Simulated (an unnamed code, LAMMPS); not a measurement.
# Liquid mixture of diethyl ether and H2O at 380 K (219 atoms): cheaper and dearer calculations compared, part 2 of 3

One fixed geometry of liquid mixture of diethyl ether and H2O at 380 K (219 atoms) is solved on a ladder of settings. A setting counts as converged where the r.m.s. difference of forces stays under 1 % of the r.m.s. force.

unnamed code; Kohn-Sham DFT, PBE+D4, PAW (set soft_2), plane waves.

The cell: 36 C, 37 O and 146 H. The network of contacts between molecules at the start is that of the classical potential that made the cell. The density was typed from a rule of thumb and may lie off the real one at this temperature. Only the Γ point is sampled, in a cell whose shortest periodic width is 14 Å.

So far. Step 4 (Cutoff 200 eV): Forces differ from the reference by 560 meV/Å r.m.s., 73 % of their size, far over a tolerance of 1 %; the energy by +1473 meV/atom, the pressure by +0.74 GPa and the gap by -0.23 eV. The setting is coarser than the default on purpose.

**5. Cutoff 250 eV**

A lower cutoff means fewer plane waves; the question is what that does to the forces. It goes from 420 to 250 eV.

Input file input.yaml:

```yaml
crystal:
  lattice:
    - [13.68526, 0.0, 0.0]
    - [0.0, 13.68526, 0.0]
    - [0.0, 0.0, 13.68526]
  atoms:
    [... the 219 atom lines of step 3 ...]
kpoints:
  mp_grid: { grid: [1, 1, 1] }
hamiltonian:
  xc: pbe
  dispersion: d4
scf:
  occupations: { method: gaussian, width: 0.025 }
output:
  forces: true
  stress: true
  populations: true
  dos:
    method: { smearing: { sigma: 0.08 } }
    de: 0.1
    projected: { site_lists: { C: [C], H: [H], O: [O] } }
  eigenvalues: true
basis:
  ecutwfc: "250 eV"
```

Command:

```sh
> dft run input.yaml --threads 4 --pin off --max-ram 8192MiB --backend cpu --events-out ev --progress --plain --runs-dir out
```

Numbers of over 12 decimals in the logs are rounded to 6 here.

Log:

```text
[...]
Crystal: 219 atoms, lattice volume = 2563.062 Å³
Basis set: ecut = 250 eV, 22983 PW (Γ), exchange–correlation on 144×144×144 points (8 copies of the dense FFT grid, shifted against one another)
Bands: 475, of which v1, the nominal top of the filled ones, is band 256 counted from 1 (255 counted from 0)
Symmetry: 1 space group operations
[...]
k-points: 1
[...]
SCF iter   1: F=—  HF=-32269.666823 eV  |F-HF|=—  |Δ(HF+E_count)|=         —  Δρ=3.08e-2  dr2=7.50e0  ethr=1.77e-3  ⟨swp⟩=6.0  Hψ=2199  notcnv=0  defer=71
[...]
SCF iter  10: F=-32268.365543 eV  HF=-32268.365543 eV  |F-HF|=3.28e-8  |Δ(HF+E_count)|=   3.53e-7  Δρ=1.29e-6  dr2=6.27e-8  ethr=1.95e-11  ⟨swp⟩=16.0  Hψ=3208  notcnv=0
SCF 1 converged in 10 iterations: F = -32268.365543 eV  dr2 = 6.27e-8
[...]
SCF converged after 10 iterations
Free energy (F): -32268.365543 eV
[...]
Internal energy: -32268.365543 eV  (E = F + TS)
E sigma→0 (E₀):  -32268.365543 eV
Fermi energy:    -0.000331 eV
[...]
--- Forces (eV/Å), atoms counted from 1 ---
  atom   1  C      1.40941940     2.81795073     0.28707483
  atom   2  C     -0.66791397    -0.35034734     0.46182715
  atom   3  O      0.27360888    -0.84184279     1.08353798
  atom   4  C      0.28211378    -0.68543063    -0.13508887
  atom   5  C      0.97536156    -0.80595119     0.48264615
  atom   6  H     -0.25529448    -0.31477242     0.31504417
  atom   7  H     -0.87999938    -1.17796829     0.19045930
  atom   8  H      0.35917151    -0.84581866    -0.02607310
  atom   9  H     -0.04194027     0.47420073    -0.39682128
  atom  10  H     -0.09325026    -0.32245333    -0.60339623
  atom  11  H      0.68310982    -0.15710834    -0.76856262
  atom  12  H     -1.39877130     1.60001097     0.38488913
  atom  13  H     -0.28195168     0.02688586    -0.07087073
  atom  14  H     -0.89741884     0.37397544    -0.10586303
[...]
atom 218  H     -0.27469521    -0.58244857     0.96096154
  atom 219  H      0.71973008    -0.20100053    -0.90445513
  max |Σ_I F_I| component: 1.84e-4 eV/Å
--- Stress (GPa, compression-positive) ---
        0.974854       0.012741       0.273004
        0.012741       1.242367      -0.457978
        0.273004      -0.457978       0.326877
  P = ⅓ Tr σ = 0.8480 GPa (8.480 kbar)
--- Band table (eV) ---
[...]
--- Löwdin populations: 219 sites ---
  site symbol       q [e]
     0      C      4.4464
     1      C      4.0397
     2      O      6.3482
[...]
218      H      0.5996
  spilling = 0.012618 (of n_electrons = 512.000000)
```

Elapsed: 27 s, on 4 threads of Arm Neoverse V2, shared host; peak memory 1.8 GiB.

Forces differ from the reference by 227 meV/Å r.m.s., 29 % of their size, far over a tolerance of 1 %; the energy by +458 meV/atom, the pressure by +0.75 GPa and the gap by -0.086 eV. The setting is coarser than the default on purpose.

**6. Accuracy high**

The program's preset is set to high. The cutoff stays at 420 eV, so this doesn't test the plane-wave basis.

Edit input.yaml of step 5 so:

```diff
@@ -19,3 +19,3 @@
   dos:
-    method: { smearing: { sigma: 0.08 } }
+    method: { smearing: { sigma: 0.15 } }
     de: 0.1
@@ -23,3 +23,2 @@
   eigenvalues: true
-basis:
-  ecutwfc: "250 eV"
+accuracy: high
```

Log:

```text
[...]
Crystal: 219 atoms, lattice volume = 2563.062 Å³
Basis set: ecut = 420 eV, 50061 PW (Γ), exchange–correlation on 216×216×216 points (8 copies of the dense FFT grid, shifted against one another)
Bands: 475, of which v1, the nominal top of the filled ones, is band 256 counted from 1 (255 counted from 0)
Symmetry: 1 space group operations
[...]
k-points: 1
[...]
SCF iter   1: F=—  HF=-32368.797390 eV  |F-HF|=—  |Δ(HF+E_count)|=         —  Δρ=3.86e-3  dr2=6.56e-1  ethr=1.77e-3  ⟨swp⟩=6.0  Hψ=2219  notcnv=0  defer=73
[...]
SCF iter  11: F=—  HF=-32368.645820 eV  |F-HF|=—  |Δ(HF+E_count)|=   5.38e-9  Δρ=3.38e-7  dr2=3.64e-9  ethr=4.39e-12  ⟨swp⟩=2.0  Hψ=510  notcnv=0
SCF iter  12: F=-32368.645820 eV  HF=-32368.645820 eV  |F-HF|=4.00e-11  |Δ(HF+E_count)|=   1.73e-9  Δρ=1.12e-7  dr2=3.87e-10  ethr=1.00e-12  ⟨swp⟩=5.0  Hψ=1647  notcnv=0
SCF 1 converged in 12 iterations: F = -32368.645820 eV  dr2 = 3.87e-10
[...]
SCF converged after 12 iterations
Free energy (F): -32368.645820 eV
[...]
Internal energy: -32368.645820 eV  (E = F + TS)
E sigma→0 (E₀):  -32368.645820 eV
Fermi energy:    0.009408 eV
[...]
Σ components = -32368.645820   (vs F -32368.645820, Δ=0.00e0)
--- Forces (eV/Å), atoms counted from 1 ---
  atom   1  C      1.43995715     3.11450104     0.00670941
  atom   2  C     -0.05982213    -0.01506101     0.55307848
  atom   3  O     -0.54876829    -0.94443354     0.48768391
  atom   4  C      0.75581736    -0.97496515     0.46539273
[...]
atom 219  H      0.53970909    -0.05068302    -0.72668871
  max |Σ_I F_I| component: 6.48e-6 eV/Å
--- Stress (GPa, compression-positive) ---
        0.277095      -0.008042       0.226665
       -0.008042       0.226539      -0.519352
        0.226665      -0.519352      -0.198110
  P = ⅓ Tr σ = 0.1018 GPa (1.018 kbar)
--- Band table (eV) ---
[...]
--- Löwdin populations: 219 sites ---
  site symbol       q [e]
     0      C      4.4435
     1      C      4.0464
     2      O      6.3294
[...]
218      H      0.6099
  spilling = 0.013104 (of n_electrons = 512.000000)
```

Run time: 55 s. Hardware: 4 threads; peak memory 3.6 GiB; 3.6 min of CPU time.

Forces differ from the reference by 0.009 meV/Å r.m.s., 0.0012 % of their size, well within a tolerance of 1 %.

**7. Functional BLYP+D4**

BLYP pairs Becke exchange with LYP correlation, a common choice for molecules and liquids; it tends to underbind solids. Besides, the parameters of the dispersion term change with the functional.

This step: Kohn-Sham DFT, BLYP+D4, PAW (set soft_2), plane waves (unnamed code).

input.yaml, the sections that differ from step 6:

```yaml
hamiltonian:
  xc: blyp
  dispersion: d4
output:
  forces: true
  stress: true
  populations: true
  dos:
    method: { smearing: { sigma: 0.08 } }
    de: 0.1
    projected: { site_lists: { C: [C], H: [H], O: [O] } }
  eigenvalues: true
# crystal, kpoints, scf: as in step 6
# accuracy: removed
```

Log:

```text
[...]
Crystal: 219 atoms, lattice volume = 2563.062 Å³
Basis set: ecut = 420 eV, 50061 PW (Γ), exchange–correlation on 192×192×192 points (8 copies of the dense FFT grid, shifted against one another)
Bands: 475, of which v1, the nominal top of the filled ones, is band 256 counted from 1 (255 counted from 0)
Symmetry: 1 space group operations
[...]
k-points: 1
[...]
SCF iter   1: F=—  HF=-32990.363096 eV  |F-HF|=—  |Δ(HF+E_count)|=         —  Δρ=1.55e-1  dr2=5.60e2  ethr=1.77e-3  ⟨swp⟩=13.0  Hψ=4206  notcnv=0  defer=71
[...]
SCF iter  22: F=—  HF=-32472.744864 eV  |F-HF|=—  |Δ(HF+E_count)|=   8.87e-7  Δρ=2.90e-6  dr2=1.26e-7  ethr=1.51e-10  ⟨swp⟩=6.0  Hψ=602  notcnv=0  defer=212
SCF iter  23: F=-32472.744864 eV  HF=-32472.744864 eV  |F-HF|=2.36e-8  |Δ(HF+E_count)|=   1.83e-7  Δρ=1.18e-6  dr2=1.92e-8  ethr=1.95e-11  ⟨swp⟩=28.0  Hψ=5105  notcnv=0
SCF 1 converged in 23 iterations: F = -32472.744864 eV  dr2 = 1.92e-8
[...]
SCF converged after 23 iterations
Free energy (F): -32472.744864 eV
[...]
Internal energy: -32472.744864 eV  (E = F + TS)
E sigma→0 (E₀):  -32472.744864 eV
Fermi energy:    0.174959 eV
[...]
Σ components = -32472.744864   (vs F -32472.744864, Δ=0.00e0)
--- Forces (eV/Å), atoms counted from 1 ---
  atom   1  C      1.43642062     2.97377962     0.20628037
  atom   2  C     -0.38890557    -0.16690231     0.47451283
  atom   3  O     -0.39443158    -0.93870587     0.58751544
  atom   4  C      0.38588161    -0.92574843     0.25921240
[...]
atom 219  H      0.54255120    -0.07083872    -0.74163062
  max |Σ_I F_I| component: 7.83e-5 eV/Å
--- Stress (GPa, compression-positive) ---
        0.347433       0.043054       0.249899
        0.043054       0.411162      -0.452815
        0.249899      -0.452815      -0.201173
  P = ⅓ Tr σ = 0.1858 GPa (1.858 kbar)
--- Band table (eV) ---
[...]
--- Löwdin populations: 219 sites ---
  site symbol       q [e]
     0      C      4.4190
     1      C      4.0272
     2      O      6.3385
[...]
218      H      0.6117
  spilling = 0.013358 (of n_electrons = 512.000000)
```

Elapsed: 2.4 min, on 4 threads; peak memory 3.5 GiB.

Forces differ from the reference by 96 meV/Å r.m.s., 12 % of their size; the pressure by +0.084 GPa and the gap by +0.063 eV. It took 2.4 min and 23 cycles; the reference's time can't be set against it, since the two runs asked for unlike analyses.

**8. Changed: scf.mixing.algorithm = "broyden" and scf.mixing.beta = 0.9**

Changed here: scf.mixing.algorithm = "broyden" and scf.mixing.beta = 0.9.

This step: Kohn-Sham DFT, PBE+D4, PAW (set soft_2), plane waves (unnamed code).

Edit input.yaml of step 7 so:

```diff
@@ -10,3 +10,3 @@
 hamiltonian:
-  xc: blyp
+  xc: pbe
   dispersion: d4
@@ -14,2 +14,3 @@
   occupations: { method: gaussian, width: 0.025 }
+  mixing: { algorithm: broyden, beta: 0.9 }
 output:
```

Log:

```text
[...]
Crystal: 219 atoms, lattice volume = 2563.062 Å³
Basis set: ecut = 420 eV, 50061 PW (Γ), exchange–correlation on 192×192×192 points (8 copies of the dense FFT grid, shifted against one another)
Bands: 475, of which v1, the nominal top of the filled ones, is band 256 counted from 1 (255 counted from 0)
Symmetry: 1 space group operations
[...]
k-points: 1
[...]
SCF iter   1: F=—  HF=-32368.797373 eV  |F-HF|=—  |Δ(HF+E_count)|=         —  Δρ=3.86e-3  dr2=6.56e-1  ethr=1.77e-3  ⟨swp⟩=6.0  Hψ=2219  notcnv=0  defer=73
[...]
SCF iter   9: F=—  HF=-32368.645820 eV  |F-HF|=—  |Δ(HF+E_count)|=   8.97e-8  Δρ=3.18e-6  dr2=2.41e-7  ethr=1.74e-10  ⟨swp⟩=2.0  Hψ=515  notcnv=0  defer=215  κ⁻¹=5.7e-7(r=8)
SCF iter  10: F=-32368.645820 eV  HF=-32368.645820 eV  |F-HF|=1.57e-8  |Δ(HF+E_count)|=   2.87e-8  Δρ=1.12e-6  dr2=2.82e-8  ethr=1.95e-11  ⟨swp⟩=15.0  Hψ=3154  notcnv=0
SCF 1 converged in 10 iterations: F = -32368.645820 eV  dr2 = 2.82e-8
[...]
SCF converged after 10 iterations
Stability not checked: this state was not tested for a lower state beside it, because the mixer in use, unlike msr1, does not test its closes by its own steps (another_mixer; see scf.mixing.algorithm and scf.lower_state_search)
Free energy (F): -32368.645820 eV
[...]
Internal energy: -32368.645820 eV  (E = F + TS)
E sigma→0 (E₀):  -32368.645820 eV
Fermi energy:    0.009375 eV
[...]
Σ components = -32368.645820   (vs F -32368.645820, Δ=0.00e0)
--- Forces (eV/Å), atoms counted from 1 ---
  atom   1  C      1.43995463     3.11450360     0.00671070
  atom   2  C     -0.05982071    -0.01505663     0.55307763
  atom   3  O     -0.54876549    -0.94443417     0.48768622
  atom   4  C      0.75581749    -0.97496564     0.46539473
[...]
atom 219  H      0.53971681    -0.05069067    -0.72669668
  max |Σ_I F_I| component: 1.82e-4 eV/Å
--- Stress (GPa, compression-positive) ---
        0.277098      -0.008045       0.226663
       -0.008045       0.226530      -0.519354
        0.226663      -0.519354      -0.198116
  P = ⅓ Tr σ = 0.1018 GPa (1.018 kbar)
--- Band table (eV) ---
[...]
--- Löwdin populations: 219 sites ---
  site symbol       q [e]
     0      C      4.4435
     1      C      4.0464
     2      O      6.3294
[...]
218      H      0.6099
  spilling = 0.013104 (of n_electrons = 512.000000)
```

It took 48 s on 4 threads; peak memory 3.4 GiB.

Forces differ from the reference by 0.006 meV/Å r.m.s., 8.0e-4 % of their size, well within a tolerance of 1 %.

**9. What each setting buys**

Each row is set against the plane-wave reference (Kohn-Sham DFT, PBE+D4, PAW (set soft_2), plane waves; r.m.s. force component 0.770 eV/Å). Energies are set beside the reference only for runs with its functional, potentials and electron count. The program adds a Pulay correction for the finite basis to its stress, so pressure follows the cutoff otherwise than in a code without one. Times are for 4 threads of Arm Neoverse V2, shared host. The reference's time includes ELF and grids, which some other runs skip.

```tsv
run	Δ force, r.m.s. (meV/Å)	share of r.m.s. force (%)	Δ energy (meV/atom)	Δ pressure (GPa)	Δ gap (eV)	cycles	time	host memory (GiB)
reference	-	-	-	-	-	10	50 s	3.4
cutoff 200 eV	560	72.8	1473	0.742	-0.234	10	23 s	1.4
cutoff 250 eV	227	29.5	458	0.746	-0.0864	10	27 s	1.8
accuracy high	0.009	0.0012	0	0	0	12	55 s	3.6
functional BLYP+D4	95.6	12.4	-	0.084	0.063	23	2.4 min	3.5
scf.mixing.algorithm = "broyden" and scf.mixing.beta = 0.9	0.006	8.0e-4	0	0	0	10	48 s	3.4
```

**10. The reference in detail**

With the settings judged, the reference run is read for its physics.

Length of the force by element:

```tsv
element	coordination	atoms	mean length of the force (eV/Å)	spread	least	most
C	all	36	1.85	0.676	0.556	3.43
H	all	146	1.07	0.486	0.108	2.72
O	all	37	0.932	0.622	0.0838	2.70
```

Löwdin charges by element (they lack the spilled electrons, 0.031 e an atom on average):

```tsv
element	coordination	atoms	mean charge (e)	spread	least	most
C	all	36	-0.256	0.206	-0.489	-0.0261
H	all	146	0.265	0.100	0.148	0.420
O	all	37	-0.614	0.159	-0.746	-0.321
```

States in the cell by windows of 1 eV, zero at the Fermi level; the larger projections on atomic orbitals stand beside the total:

```tsv
from (eV)	to (eV)	total	O p	H s	C p	C s
-18	-17	0.0	0.0	0.0	0.0	0.0
-17	-16	5.3	0.6	1.2	0.4	3.1
-16	-15	14.2	1.4	3.2	1.1	8.1
-15	-14	16.5	0.0	4.7	2.0	8.6
-14	-13	0.0	0.0	0.0	0.0	0.0
-13	-12	9.8	1.4	2.9	1.7	3.6
-12	-11	24.2	2.5	7.4	5.4	7.5
-11	-10	5.4	2.3	1.6	0.6	0.5
-10	-9	43.1	26.5	12.2	3.4	0.3
-9	-8	43.5	15.9	10.1	16.0	0.6
-8	-7	29.4	4.2	6.4	17.7	0.5
-7	-6	43.0	12.8	9.6	17.8	0.2
-6	-5	73.2	25.6	17.1	26.8	0.2
-5	-4	53.8	22.2	11.9	17.2	0.2
-4	-3	53.9	50.0	1.4	1.6	0.1
-3	-2	19.8	14.6	3.0	1.9	0.1
-2	-1	2.9	2.1	0.4	0.3	0.0
-1	1	0.0	0.0	0.0	0.0	0.0
1	2	2.0	0.1	1.0	0.1	0.2
2	3	14.1	0.6	6.5	0.7	1.1
3	4	30.3	1.2	12.3	2.6	2.3
4	5	44.5	2.0	14.6	6.4	2.3
```

The curve was stored every 0.100 eV, coarse against its broadening of 0.08 eV, so these counts are rough.

Between -23 and -18 eV lie 74 more states.

The levels nearest the highest filled one (over half full), pooled over k-points and spins:

```tsv
level less the highest filled one (eV)	occupation
-0.742	2
-0.657	2
-0.571	2
-0.482	2
-0.161	2
0	2
3.68	0
4.05	0
4.16	0
4.31	0
4.52	0
4.59	0
```

Valence density in the bc plane at fractional x = 0.244, with atoms of O and H and C within 0.2 Å of it. It is the smooth field of the valence electrons, not physical close to the nuclei.

Values in e/Å³, 13 rows by 16 columns, each cell a mean:
```
0.0 0.1 0.1 0.1 0.0 0.1 0.3 0.9 0.2 0.1 0.9 1.1 0.1 0.0 0.1 0.0
0.0 0.0 0.4 0.3 0.0 0.1 0.8 1.5 0.8 0.1 0.2 0.3 0.1 0.0 0.0 0.0
0.1 0.1 1.9 1.8 0.1 0.1 0.1 0.2 0.2 0.0 0.0 0.2 0.4 0.1 0.0 0.0
2.4 0.3 0.2 0.1 0.0 0.0 0.0 0.0 0.0 0.0 0.0 0.3 0.9 0.3 0.1 0.7
1.6 0.2 0.0 0.0 0.4 1.1 0.2 0.1 0.1 0.1 0.5 0.2 0.2 0.5 0.4 0.8
0.1 0.8 0.8 0.1 1.2 2.3 0.2 0.0 0.0 0.6 4.2 1.1 0.5 2.5 1.3 0.1
0.1 1.8 3.5 0.3 0.1 0.1 0.0 0.0 0.0 0.2 0.5 0.1 0.1 0.2 0.1 0.0
0.1 0.1 0.2 0.0 0.0 0.0 0.0 0.2 0.2 0.0 0.0 0.0 0.1 0.0 0.1 0.5
0.2 0.0 0.0 0.0 0.0 0.0 0.3 2.1 0.8 0.0 0.0 0.2 1.1 0.3 0.1 0.7
1.2 0.1 0.1 0.0 0.0 0.0 0.1 0.6 0.2 0.0 0.1 0.4 1.3 0.2 0.1 1.1
2.4 0.9 0.7 0.1 0.0 0.0 0.0 0.0 0.1 1.3 1.9 0.3 0.1 0.1 0.1 2.2
0.2 0.3 0.3 0.0 0.0 0.0 0.0 0.0 0.1 1.7 2.4 0.2 0.1 0.4 0.7 0.4
0.0 0.0 0.0 0.0 0.0 0.0 0.0 0.1 0.0 0.1 0.3 0.1 0.1 0.3 0.9 0.4
```
Columns run along b (13.7 Å), rows up along c (13.7 Å). Atoms in or near the plane, at fractional coordinates: O at (0.99, 0.21), H at (0.13, 0.15), C at (0.45, 0.89), H at (0.51, 0.85), O at (0.65, 0.57), H at (0.80, 0.70), O at (0.13, 0.50), H at (0.07, 0.54), H at (0.79, 0.56), O at (0.62, 0.14), H at (0.67, 0.19), H at (0.64, 0.07), H at (0.78, 0.34), H at (0.51, 0.36) and more.

[end of part 2 of 3]

[Logs are printed without paths, hosts, clocks, repeated set-up lines and the standing remarks that a program may print on its own settings, such as how far it seeks lower states.]

[Hosts, paths, dates, database ids (printed as entryN), source tags and the programs' standing remarks are cut or masked in the printed files.]
